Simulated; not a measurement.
The system is (BP)2(GaN)1 [001] superlattice, started as zinc blende, space group Cm.

```cif
data_structure
_symmetry_space_group_name_H-M 'P 1'
_symmetry_Int_Tables_number 1
_cell_length_a 7.3603
_cell_length_b 7.3603
_cell_length_c 3.4532
_cell_angle_alpha 90.007
_cell_angle_beta 90.007
_cell_angle_gamma 25.034
_cell_volume 79.16
loop_
_atom_site_label
_atom_site_type_symbol
_atom_site_fract_x
_atom_site_fract_y
_atom_site_fract_z
_atom_site_occupancy
B1 B 0.00871 0.00871 0.21006 1
B2 B 0.66166 0.66166 0.71005 1
Ga3 Ga 0.34280 0.34280 0.21017 1
N4 N 0.91368 0.91368 0.21017 1
P5 P 0.58500 0.58500 0.21001 1
P6 P 0.23814 0.23814 0.71011 1
```

Method: DFT LDA, scalar-relativistic, plane waves, PAW. Settings: cutoff 420 eV, 10×10×8 k-mesh, fixed occupations. With the field response the log warns that the k mesh is coarse for the force constants too, so the frequencies may not be converged. The starting cell was built on a prototype and not taken from a measurement, so the phase need not exist.

Predict the high-frequency dielectric tensor.

The monoclinic system has no axis of order above two, so three different principal values are allowed. The principal values of the high-frequency dielectric tensor are 7.72, 7.79 and 9.09.

High-frequency dielectric tensor:

```
9.09 0.00 0.00
0.00 7.79 0.00
0.00 0.00 7.72
```

The run (DFPT phonons, LDA, GaB2P2N, 6 atoms, k-mesh 10×10×8, cutoff 420 eV) took 5.1 min on 8 threads of Arm Neoverse V2, shared host.

[Logs are printed without paths, hosts, clocks, repeated set-up lines and the standing remarks that a program may print on its own settings, such as how far it seeks lower states.]

[Hosts, paths, dates, database ids (printed as entryN), source tags and the programs' standing remarks are cut or masked in the printed files.]
